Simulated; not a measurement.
# The potential step between two gates: graphene 3 layers, AB

Two oppositely charged gates put a neutral stack in a displacement field D. The voltage between them is D/ε₀ times an electrical distance, shorter than the real one because the stack screens.

How it was computed: unnamed code, plane waves with PAW datasets (the program's set soft_1), PBE-D3(BJ); isolated slab, charged sheets 5 Å from the outer atoms behind model barriers, atoms held. Voltages count from the uncharged case.

```tsv
run	D/ε₀ (V/nm)	step in an electron's potential, upper less lower gate (eV)
run 1	−1.810	−1.725
run 2	0.000	0.000
run 3	0.905	0.859
run 4	1.810	1.725
run 5	2.714	2.560
run 6	3.619	?
```

Q: Estimate the withheld value from the rows shown.

A least-squares line through the 5 rows shown has slope 0.9486 and intercept −0.0028; no row lies more than 0.012 eV off it. The size of the slope, 0.949 nm, is the electrical distance; the sheets are 1.678 nm apart, and screening reaches beyond the outer atoms. At 3.619 it gives 0.9486 × 3.619 + (−0.0028) = 3.430 eV, beyond the rows fitted. Rounding and scatter of the rows alone allow about ±0.015 eV there.

The run itself gives 3.375 eV: a miss of −0.055 eV, or 1.6 % of the value. Screening changes with the field.

Caveats: The gates are model sheets, not atoms.

Wall times in the study that this comes from, which may hold more runs than are used here (PBE-D3(BJ), C, 6 atoms, cutoff 420 eV), all on 4 threads of Intel Xeon Platinum 8488C (Sapphire Rapids), shared host:

| run | k-mesh | runs | wall time |
| --- | --- | --- | --- |
| cell relaxation | 18×18×1 | 1 | 20 s |
| SCF, bands and DOS | 66×66×1 | 3 | 51 to 55 s each |
| SCF and bands | 66×66×1 | 3 | 50 to 54 s each |

[Logs are printed without paths, hosts, clocks, repeated set-up lines and the standing remarks that a program may print on its own settings, such as how far it seeks lower states.]
